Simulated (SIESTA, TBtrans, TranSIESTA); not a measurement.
# 1 layer of hexagonal BN between Cu(111) leads, 2.1 Å off each face: electron transport, first of a series

How does the conductance change along a series of junctions, the first being 1 layer of hexagonal BN between Cu(111) leads, 2.1 Å off each face? The current runs along the third cell vector; the first and last atoms are layers of the leads.

Program: SIESTA 5.4.2, TranSIESTA 5.4.2 and TBtrans 5.4.2. Level of theory: PBE, numerical atomic orbitals (DZP), PseudoDojo norm-conserving files converted to PSML; Green functions with half-infinite leads, in the first sound run; inputs show where later runs differ. Results are calculated unless marked as measured.

This is a report of a sequence of runs, with most program output left out.

In doubt: a PseudoDojo file used here is known to give poor structures and forces, which bears on pressures, cells, forces and phonons.

### 1. Set-up

The cell holds 15 atoms: 13 Cu, 1 B and 1 N. Its edges and angles: a = 2.574 Å, b = 2.574 Å, c = 29.419 Å, α = 90.0°, β = 90.0°, γ = 60.0°. Regions: left electrode layer, 3 atoms (3 Cu); scattering region, 9 atoms (7 Cu, 1 B and 1 N); right electrode layer, 3 atoms (3 Cu). The structure's axis is c.

As a file:

```xyz
15
Lattice="2.5739 0.0000 0.0000 1.2869 2.2290 0.0000 0.0000 0.0000 29.4187" Properties=species:S:1:pos:R:3 pbc="T T T"
Cu    0.0000    0.0000    1.0508
Cu    1.2869    0.7430    3.1523
Cu    2.5739    1.4860    5.2539
Cu    0.0000    0.0000    7.3554
Cu    1.2869    0.7430    9.4570
Cu    2.5739    1.4860   11.5586
B     2.5739    1.4860   13.6586
N     0.0000    0.0000   13.6586
Cu    2.5739    1.4860   15.7586
Cu    0.0000    0.0000   17.8601
Cu    1.2869    0.7430   19.9617
Cu    2.5739    1.4860   22.0632
Cu    0.0000    0.0000   24.1648
Cu    1.2869    0.7430   26.2663
Cu    2.5739    1.4860   28.3679
```

### 2. One principal layer of the lead

The half-infinite leads enter through self-energies, which come from the Hamiltonian of one bulk principal layer. This run also gives the lead's Fermi level, to which the junction is matched.

The input, ELEC.fdf:

```
SystemLabel ELEC
NumberOfAtoms 3
NumberOfSpecies 3
%block ChemicalSpeciesLabel
  1 29 Cu
  2 5 B
  3 7 N
%endblock ChemicalSpeciesLabel
LatticeConstant 1.0 Ang
%block LatticeVectors
  2.573869 0.000000 0.000000
  1.286934 2.229036 0.000000
  0.000000 0.000000 6.304665
%endblock LatticeVectors
AtomicCoordinatesFormat Ang
%block AtomicCoordinatesAndAtomicSpecies
  0.000000 0.000000 1.050777 1
  1.286934 0.743012 3.152332 1
  2.573869 1.486024 5.253887 1
%endblock AtomicCoordinatesAndAtomicSpecies
XC.Functional GGA
XC.Authors PBE
PAO.BasisSize DZP
PAO.EnergyShift 0.01 Ry
PAO.SplitNorm 0.15
Mesh.Cutoff 300 Ry
ElectronicTemperature 300 K
Spin non-polarized
MaxSCFIterations 200
SCF.MustConverge true
SCF.DM.Tolerance 0.0001
SCF.H.Tolerance 0.001 eV
SCF.Mixer.Method Pulay
SCF.Mixer.Weight 0.05
SCF.Mixer.History 10
WriteMullikenPop 1
%block kgrid.MonkhorstPack
  10 0 0 0.0
  0 10 0 0.0
  0 0 16 0.0
%endblock kgrid.MonkhorstPack
Diag.ParallelOverK true
TS.HS.Save true
TS.DE.Save true
```

Command:

```sh
$ OMP_NUM_THREADS=1 mpirun -n 4 siesta ELEC.fdf > s0.lead.out
```

It took 15 s on 4 MPI ranks of Arm Neoverse V1, shared host; peak memory 0.68 GiB.

Numbers from this step:

```yaml
free_energy: -15474.9949 eV
fermi_energy: -1.013 eV
orbitals: 57
largest_coupling_past_the_next_principal_layer: 0 eV
```

SIESTA lists orbital radii in bohr. The longest on the lead's atoms, 6.29 bohr, is 3.33 Å, so two such orbitals overlap up to 6.66 Å; the nearest atoms of layers two apart are 8.54 Å apart. The projectors of the pseudopotentials let the Hamiltonian reach a little farther than the overlap.

A principal layer may touch only the next one. The stored Hamiltonian has no element past the next layer.

### 3. The junction at zero bias, 15 atoms, case layers 1

This step: PBE, numerical atomic orbitals (DZP), PseudoDojo norm-conserving files converted to PSML; open system by non-equilibrium Green functions (TranSIESTA 5.4.2).

The scattering region is made self-consistent with the leads attached; the density comes from a contour in the complex plane, and the charge is free to flow in or out.

The input, DEV.fdf:

```
SystemLabel DEV
NumberOfAtoms 15
NumberOfSpecies 3
%block ChemicalSpeciesLabel
  1 29 Cu
  2 5 B
  3 7 N
%endblock ChemicalSpeciesLabel
LatticeConstant 1.0 Ang
%block LatticeVectors
  2.573869 0.000000 0.000000
  1.286934 2.229036 0.000000
  0.000000 0.000000 29.418660
%endblock LatticeVectors
AtomicCoordinatesFormat Ang
%block AtomicCoordinatesAndAtomicSpecies
  0.000000 0.000000 1.050777 1
  1.286934 0.743012 3.152332 1
  2.573869 1.486024 5.253887 1
  0.000000 0.000000 7.355442 1
  1.286934 0.743012 9.456997 1
  2.573869 1.486024 11.558552 1
  2.573869 1.486024 13.658552 2
  0.000000 0.000000 13.658552 3
  2.573869 1.486024 15.758552 1
  0.000000 0.000000 17.860107 1
  1.286934 0.743012 19.961662 1
  2.573869 1.486024 22.063217 1
  0.000000 0.000000 24.164772 1
  1.286934 0.743012 26.266327 1
  2.573869 1.486024 28.367882 1
%endblock AtomicCoordinatesAndAtomicSpecies
XC.Functional GGA
XC.Authors PBE
PAO.BasisSize DZP
PAO.EnergyShift 0.01 Ry
PAO.SplitNorm 0.15
Mesh.Cutoff 300 Ry
ElectronicTemperature 300 K
Spin non-polarized
MaxSCFIterations 200
SCF.MustConverge true
SCF.DM.Tolerance 0.002
SCF.H.Tolerance 0.03 eV
TS.SCF.DM.Tolerance 0.0001
TS.SCF.H.Tolerance 2.205e-04 Ry
SCF.Mixer.Method Pulay
SCF.Mixer.Weight 0.05
SCF.Mixer.History 10
WriteMullikenPop 1
%block kgrid.MonkhorstPack
  10 0 0 0.0
  0 10 0 0.0
  0 0 2 0.0
%endblock kgrid.MonkhorstPack
%block TS.Elecs
  Left
  Right
%endblock TS.Elecs
%block TS.Elec.Left
  HS ELEC.TSHS
  DM-init bulk
  chemical-potential Left
  semi-inf-direction -A3
  electrode-position 1
  bulk true
  Eta 0.0001 eV
  Out-of-core true
  tbt.Out-of-core false
%endblock TS.Elec.Left
%block TS.Elec.Right
  HS ELEC.TSHS
  DM-init bulk
  chemical-potential Right
  semi-inf-direction +A3
  electrode-position end -1
  bulk true
  Eta 0.0001 eV
  Out-of-core true
  tbt.Out-of-core false
%endblock TS.Elec.Right
%block TS.ChemPots
  Left
  Right
%endblock TS.ChemPots
%block TS.ChemPot.Left
  mu V/2
  contour.eq
    begin
      C-Left
      T-Left
    end
%endblock TS.ChemPot.Left
%block TS.Contour.C-Left
  part circle
  from -130.0 eV + V/2 to -10 kT + V/2
  points 40
  method g-legendre
%endblock TS.Contour.C-Left
%block TS.Contour.T-Left
  part tail
  from prev to inf
  points 10
  method g-fermi
%endblock TS.Contour.T-Left
%block TS.ChemPot.Right
  mu -V/2
  contour.eq
    begin
      C-Right
      T-Right
    end
%endblock TS.ChemPot.Right
%block TS.Contour.C-Right
  part circle
  from -130.0 eV - V/2 to -10 kT - V/2
  points 40
  method g-legendre
%endblock TS.Contour.C-Right
%block TS.Contour.T-Right
  part tail
  from prev to inf
  points 10
  method g-fermi
%endblock TS.Contour.T-Right
TS.Elecs.Neglect.Principal true
TS.Contours.Eq.Pole 2.5 eV
%block TS.Contours.nEq
  neq
%endblock TS.Contours.nEq
%block TS.Contour.nEq.neq
  part line
  from -|V|/2 - 5 kT to |V|/2 + 5 kT
  delta 0.02 eV
  method mid-rule
%endblock TS.Contour.nEq.neq
Diag.ParallelOverK true
SaveElectrostaticPotential true
DM.UseSaveDM true
SolutionMethod transiesta
TS.Voltage 0 eV
TS.SCF.dQ.Converge false
TS.Contours.nEq.Eta 0.005 eV
```

Command:

```sh
$ OMP_NUM_THREADS=1 mpirun -n 4 siesta DEV.fdf > s0.scf0.out
```

Wall time 2.6 min (4 MPI ranks); peak memory 0.87 GiB.

This step gave:

```yaml
orbitals: 273
excess_charge_of_the_open_region: -0.00138 e
```

The open region is not held to a fixed charge; it ends 0.0014 electron under neutrality, which is small. The largest force on an atom between the electrode layers and over 3 Å from them is 1.8 eV/Å, so this geometry lies well off its minimum at this level.

### 4. T(E) at 0 V, 15 atoms, case layers 1

This step: PBE, numerical atomic orbitals (DZP), PseudoDojo norm-conserving files converted to PSML; open system by non-equilibrium Green functions (TBtrans 5.4.2).

T(E) comes from the Green function of the saved Hamiltonian with both leads attached, energy by energy.

The input, TBT.fdf:

```
TS.Voltage 0 eV
%block TBT.k
  20 0 0 0.0
  0 20 0 0.0
  0 0 1 0.0
%endblock TBT.k
%block TBT.Contour.line
  from -1.02 eV to 1.02 eV
  delta 0.04 eV
  method mid-rule
%endblock TBT.Contour.line
TBT.T.Bulk true
TBT.DOS.Gf true
TBT.T.Eig 0
TBT.Elecs.Eta 0.0001 eV
%include DEV.fdf
```

Command:

```sh
$ OMP_NUM_THREADS=1 mpirun -n 4 tbtrans TBT.fdf > s0.tbt0.out
```

Wall time 63 s (4 MPI ranks); peak memory 0.18 GiB.

Numbers from this step:

* transmission at the Fermi level: 0.2853
* open channels of the lead: 0.8022
* conductance: 0.2852 G₀
* conductance per area: 3.85e14 S/m²

One spin. The transmission by energy, zero at the Fermi level:

```tsv
energy (eV)	transmission
-1.000	0.308
-0.920	0.326
-0.880	0.344
-0.800	0.320
-0.720	0.306
-0.600	0.289
-0.520	0.281
-0.440	0.278
-0.320	0.279
-0.240	0.301
-0.160	0.290
-0.040	0.285
0.000	0.285
0.040	0.285
0.160	0.282
0.240	0.281
0.320	0.281
0.440	0.291
0.520	0.305
0.600	0.341
0.720	0.376
0.800	0.375
0.920	0.376
1.000	0.382
```

At the mean Fermi level; k in fractions of b1, b2. Transmission by k, the first 40 of 202 rows:

```tsv
k1	k2	weight	t
-0.45	1.55e-17	0.005	0.3859
-0.4	3.71e-17	0.005	0.09794
-0.35	-1.19e-17	0.005	0.3431
-0.3	1.07e-17	0.005	0.4565
-0.25	-3.99e-18	0.005	0.5013
-0.2	1.86e-17	0.005	0.4944
-0.15	5.33e-18	0.005	0.4099
-0.1	9.29e-18	0.005	0.112
-0.05	4.64e-18	0.005	2.97e-9
0	0	0.0025	4.53e-8
0.5	7.98e-18	0.0025	0.7258
-0.45	0.05	0.005	0.7933
-0.4	0.05	0.005	0.001016
-0.35	0.05	0.005	0.2359
-0.3	0.05	0.005	0.4017
-0.25	0.05	0.005	0.476
-0.2	0.05	0.005	0.4993
-0.15	0.05	0.005	0.4697
-0.1	0.05	0.005	0.3421
-0.05	0.05	0.005	1.80e-8
0	0.05	0.005	2.97e-9
0.05	0.05	0.005	2.97e-9
0.1	0.05	0.005	1.80e-8
0.15	0.05	0.005	0.342
0.2	0.05	0.005	0.4696
0.25	0.05	0.005	0.4993
0.3	0.05	0.005	0.476
0.35	0.05	0.005	0.4017
0.4	0.05	0.005	0.236
0.45	0.05	0.005	0.001021
0.5	0.05	0.005	0.7929
-0.45	0.1	0.005	0.1624
-0.4	0.1	0.005	0.4535
-0.35	0.1	0.005	0.1043
-0.3	0.1	0.005	0.3182
-0.25	0.1	0.005	0.4221
-0.2	0.1	0.005	0.4742
-0.15	0.1	0.005	0.4884
-0.1	0.1	0.005	0.455
-0.05	0.1	0.005	0.3421
```

Mulliken DOS an atom, one spin over height of the atomic layer and energy from the Fermi level.

Ten even steps from '_' (0.016 states/eV) to '@' (0.267 states/eV), each cell a mean:
```
--====::====----
--====::======--
==++==::==++====
****++--++++**++
**++++--++**####
==--==::==--====
==--==::==--====
----==..==--==--
==--==..==--====
==--==..==--====
==--==..========
======..++++====
++++++..++**++==
%%%%**__**@@@@##
##**++__++**####
======__====++++
++==--__--==++++
====--__--====++
++++--__--++++++
++**--__--##++++
@@@@==__==@@@@%%
**##--__--##**++
```
Columns: height of the atomic layer (Å) from 7.36 to 22.1; rows upwards: energy from the Fermi level (eV) from -1 to 1.

One spin. Open channels of the lead against energy, zero at the Fermi level:

```tsv
energy (eV)	open channels of the lead
-1.000	0.617
-0.920	0.652
-0.880	0.682
-0.800	0.682
-0.720	0.712
-0.640	0.712
-0.600	0.712
-0.520	0.697
-0.440	0.727
-0.360	0.727
-0.320	0.757
-0.240	0.802
-0.160	0.802
-0.120	0.802
-0.040	0.802
0.000	0.802
0.040	0.802
0.120	0.802
0.160	0.787
0.240	0.787
0.320	0.787
0.360	0.787
0.440	0.817
0.520	0.817
0.600	0.877
0.640	0.847
0.720	0.847
0.800	0.847
0.880	0.847
0.920	0.847
1.000	0.832
```

One spin; device region. Table of density of states, device by energy, zero at the Fermi level; read off at these points:

```tsv
energy (eV)	density of states, device (states/eV)
-1.000	0.997
-0.920	1.25
-0.880	1.93
-0.800	1.13
-0.720	1.08
-0.640	0.984
-0.600	0.950
-0.520	0.891
-0.480	1.08
-0.440	1.02
-0.360	0.940
-0.320	1.25
-0.280	2.11
-0.240	1.64
-0.160	1.19
-0.120	1.10
-0.040	1.03
0.000	1.01
0.040	0.999
0.120	0.964
0.160	0.948
0.240	0.929
0.320	0.916
0.360	0.914
0.440	1.03
0.520	1.05
0.600	1.66
0.640	1.52
0.720	1.27
0.800	1.12
0.880	1.04
0.920	1.01
1.000	0.972
```

The conductance is 0.285 G0. By hand: With G0 = 2e²/h = 77.48 µS, G = 0.285 × 77.48 µS = 22.1 µS, a resistance of 45.3 kΩ a cell. Per area that is a resistance of 0.00260 Ω µm², or 1.67 fΩ m² once the contact resistance of the lead's 0.8022 channels (thermal mean) is taken off.

### 5. The junction at zero bias, 16 atoms, case layers 2

This step: PBE, numerical atomic orbitals (DZP), PseudoDojo norm-conserving files converted to PSML; open system by non-equilibrium Green functions (TranSIESTA 5.4.2).

System of this step: 2 layers of hexagonal BN between Cu(111) leads, 2.1 Å off each face. The cell holds 16 atoms: 12 Cu, 2 B and 2 N. Cell: a = 2.574 Å, b = 2.574 Å, c = 30.647 Å, α = 90.0°, β = 90.0°, γ = 60.0°. Regions: left electrode layer, 3 atoms (3 Cu); scattering region, 10 atoms (6 Cu, 2 B and 2 N); right electrode layer, 3 atoms (3 Cu). The structure's axis is c.

Changed here: layers 2.

Edit DEV.fdf of step 3 so:

```diff
@@ -1,3 +1,3 @@
 SystemLabel DEV
-NumberOfAtoms 15
+NumberOfAtoms 16
 NumberOfSpecies 3
@@ -12,3 +12,3 @@
   1.286934 2.229036 0.000000
-  0.000000 0.000000 29.418660
+  0.000000 0.000000 30.647105
 %endblock LatticeVectors
@@ -24,9 +24,10 @@
   0.000000 0.000000 13.658552 3
-  2.573869 1.486024 15.758552 1
-  0.000000 0.000000 17.860107 1
-  1.286934 0.743012 19.961662 1
-  2.573869 1.486024 22.063217 1
-  0.000000 0.000000 24.164772 1
-  1.286934 0.743012 26.266327 1
-  2.573869 1.486024 28.367882 1
+  0.000000 0.000000 16.988552 2
+  2.573869 1.486024 16.988552 3
+  0.000000 0.000000 19.088552 1
+  1.286934 0.743012 21.190107 1
+  2.573869 1.486024 23.291662 1
+  0.000000 0.000000 25.393217 1
+  1.286934 0.743012 27.494772 1
+  2.573869 1.486024 29.596327 1
 %endblock AtomicCoordinatesAndAtomicSpecies
```

Command:

```sh
$ OMP_NUM_THREADS=1 mpirun -n 4 siesta DEV.fdf > s1.scf0.out
```

Run time: 2.9 min. Hardware: 4 MPI ranks; peak memory 0.88 GiB.

The open region is not held to a fixed charge; it ends 0.0014 electron under neutrality, which is small. The largest force on an atom between the electrode layers and over 3 Å from them is 1.9 eV/Å, so this geometry lies well off its minimum at this level.

### 6. Transmission at zero bias, 16 atoms, case layers 2

This step: PBE, numerical atomic orbitals (DZP), PseudoDojo norm-conserving files converted to PSML; open system by non-equilibrium Green functions (TBtrans 5.4.2).

TBT.fdf is that of step 4.

Command:

```sh
$ OMP_NUM_THREADS=1 mpirun -n 4 tbtrans TBT.fdf > s1.tbt0.out
```

The job ended after 62 s (4 MPI ranks; peak memory 0.25 GiB).

One spin. Transmission against energy, zero at the Fermi level:

energy (eV), transmission and a bar:
```
   -1.000      0.019 
   -0.920      0.021 #
   -0.880      0.034 ###
   -0.800      0.019 
   -0.720      0.021 #
   -0.600      0.018 
   -0.520      0.017 
   -0.440      0.022 #
   -0.320      0.023 #
   -0.240      0.024 #
   -0.160      0.022 #
   -0.040      0.023 #
    0.000      0.024 #
    0.040      0.025 #
    0.160      0.032 ##
    0.240      0.039 ###
    0.320      0.049 #####
    0.440      0.074 #########
    0.520      0.093 ############
    0.600      0.131 ##################
    0.720      0.169 #######################
    0.800      0.196 ############################
    0.840      0.211 ##############################
    0.920      0.194 ###########################
    1.000      0.192 ###########################
```

The conductance is 0.0244 G0, 0.085 times that of the case layers 1. The thermopower is negative, since T(E) rises through the Fermi level. Per area that is a resistance of 0.0304 Ω µm².

### 7. Self-consistent junction, 0 V, 19 atoms, case layers 3

This step: PBE, numerical atomic orbitals (DZP), PseudoDojo norm-conserving files converted to PSML; open system by non-equilibrium Green functions (TranSIESTA 5.4.2).

System of this step: 3 layers of hexagonal BN between Cu(111) leads, 2.1 Å off each face. The cell holds 19 atoms: 13 Cu, 3 B and 3 N. Cell: a = 2.574 Å, b = 2.574 Å, c = 36.079 Å, α = 90.0°, β = 90.0°, γ = 60.0°. Regions: left electrode layer, 3 atoms (3 Cu); scattering region, 13 atoms (7 Cu, 3 B and 3 N); right electrode layer, 3 atoms (3 Cu). The structure's axis is c.

Changed here: layers 3.

Edit DEV.fdf of step 5 so:

```diff
@@ -1,3 +1,3 @@
 SystemLabel DEV
-NumberOfAtoms 16
+NumberOfAtoms 19
 NumberOfSpecies 3
@@ -12,3 +12,3 @@
   1.286934 2.229036 0.000000
-  0.000000 0.000000 30.647105
+  0.000000 0.000000 36.078660
 %endblock LatticeVectors
@@ -26,8 +26,11 @@
   2.573869 1.486024 16.988552 3
-  0.000000 0.000000 19.088552 1
-  1.286934 0.743012 21.190107 1
-  2.573869 1.486024 23.291662 1
-  0.000000 0.000000 25.393217 1
-  1.286934 0.743012 27.494772 1
-  2.573869 1.486024 29.596327 1
+  2.573869 1.486024 20.318552 2
+  0.000000 0.000000 20.318552 3
+  2.573869 1.486024 22.418552 1
+  0.000000 0.000000 24.520107 1
+  1.286934 0.743012 26.621662 1
+  2.573869 1.486024 28.723217 1
+  0.000000 0.000000 30.824772 1
+  1.286934 0.743012 32.926327 1
+  2.573869 1.486024 35.027882 1
 %endblock AtomicCoordinatesAndAtomicSpecies
```

Command:

```sh
$ OMP_NUM_THREADS=1 mpirun -n 4 siesta DEV.fdf > s2.scf0.out
```

It took 4.7 min on 4 MPI ranks; peak memory 0.94 GiB.

The open region is not held to a fixed charge; it ends 0.0024 electron under neutrality, which is small. The largest force on an atom between the electrode layers and over 3 Å from them is 1.9 eV/Å, so this geometry lies well off its minimum at this level.

### 8. Transmission at zero bias, 19 atoms, case layers 3

This step: PBE, numerical atomic orbitals (DZP), PseudoDojo norm-conserving files converted to PSML; open system by non-equilibrium Green functions (TBtrans 5.4.2).

TBT.fdf is that of step 6.

Command:

```sh
$ OMP_NUM_THREADS=1 mpirun -n 4 tbtrans TBT.fdf > s2.tbt0.out
```

The job ended after 64 s (4 MPI ranks; peak memory 0.25 GiB).

One spin. The transmission by energy, zero at the Fermi level:

```tsv
energy (eV)	transmission
-1.000	6.6e-4
-0.920	7.0e-4
-0.800	6.7e-4
-0.720	7.0e-4
-0.600	7.2e-4
-0.520	7.2e-4
-0.440	8.2e-4
-0.320	8.8e-4
-0.240	9.1e-4
-0.160	9.1e-4
-0.040	9.4e-4
0.000	9.9e-4
0.040	9.5e-4
0.160	6.1e-4
0.240	8.1e-4
0.320	0.00133
0.440	0.00292
0.520	0.00478
0.600	0.0145
0.720	0.0124
0.800	0.0165
0.920	0.0238
1.000	0.0309
```

The conductance is 9.4e-4 G0, 0.0033 times that of the case layers 1. Per area that is a resistance of 0.788 Ω µm².

### 9. The junction at zero bias, 20 atoms, case layers 4

This step: PBE, numerical atomic orbitals (DZP), PseudoDojo norm-conserving files converted to PSML; open system by non-equilibrium Green functions (TranSIESTA 5.4.2).

System of this step: 4 layers of hexagonal BN between Cu(111) leads, 2.1 Å off each face. The cell holds 20 atoms: 12 Cu, 4 B and 4 N. Its edges and angles: a = 2.574 Å, b = 2.574 Å, c = 37.307 Å, α = 90.0°, β = 90.0°, γ = 60.0°. Regions: left electrode layer, 3 atoms (3 Cu); scattering region, 14 atoms (6 Cu, 4 B and 4 N); right electrode layer, 3 atoms (3 Cu). The structure's axis is c.

Changed here: layers 4.

Edit DEV.fdf of step 7 so:

```diff
@@ -1,3 +1,3 @@
 SystemLabel DEV
-NumberOfAtoms 19
+NumberOfAtoms 20
 NumberOfSpecies 3
@@ -12,3 +12,3 @@
   1.286934 2.229036 0.000000
-  0.000000 0.000000 36.078660
+  0.000000 0.000000 37.307105
 %endblock LatticeVectors
@@ -28,9 +28,10 @@
   0.000000 0.000000 20.318552 3
-  2.573869 1.486024 22.418552 1
-  0.000000 0.000000 24.520107 1
-  1.286934 0.743012 26.621662 1
-  2.573869 1.486024 28.723217 1
-  0.000000 0.000000 30.824772 1
-  1.286934 0.743012 32.926327 1
-  2.573869 1.486024 35.027882 1
+  0.000000 0.000000 23.648552 2
+  2.573869 1.486024 23.648552 3
+  0.000000 0.000000 25.748552 1
+  1.286934 0.743012 27.850107 1
+  2.573869 1.486024 29.951662 1
+  0.000000 0.000000 32.053217 1
+  1.286934 0.743012 34.154772 1
+  2.573869 1.486024 36.256327 1
 %endblock AtomicCoordinatesAndAtomicSpecies
```

Command:

```sh
$ OMP_NUM_THREADS=1 mpirun -n 4 siesta DEV.fdf > s3.scf0.out
```

Wall time 4.4 min (4 MPI ranks); peak memory 0.96 GiB.

The open region is not held to a fixed charge; it ends 0.0021 electron under neutrality, which is small. The largest force on an atom between the electrode layers and over 3 Å from them is 1.9 eV/Å, so this geometry lies well off its minimum at this level.

[end of part 1 of 2]

[Logs are printed without paths, hosts, clocks, repeated set-up lines and the standing remarks that a program may print on its own settings, such as how far it seeks lower states.]

[Hosts, paths, dates, database ids (printed as entryN), source tags and the programs' standing remarks are cut or masked in the printed files.]
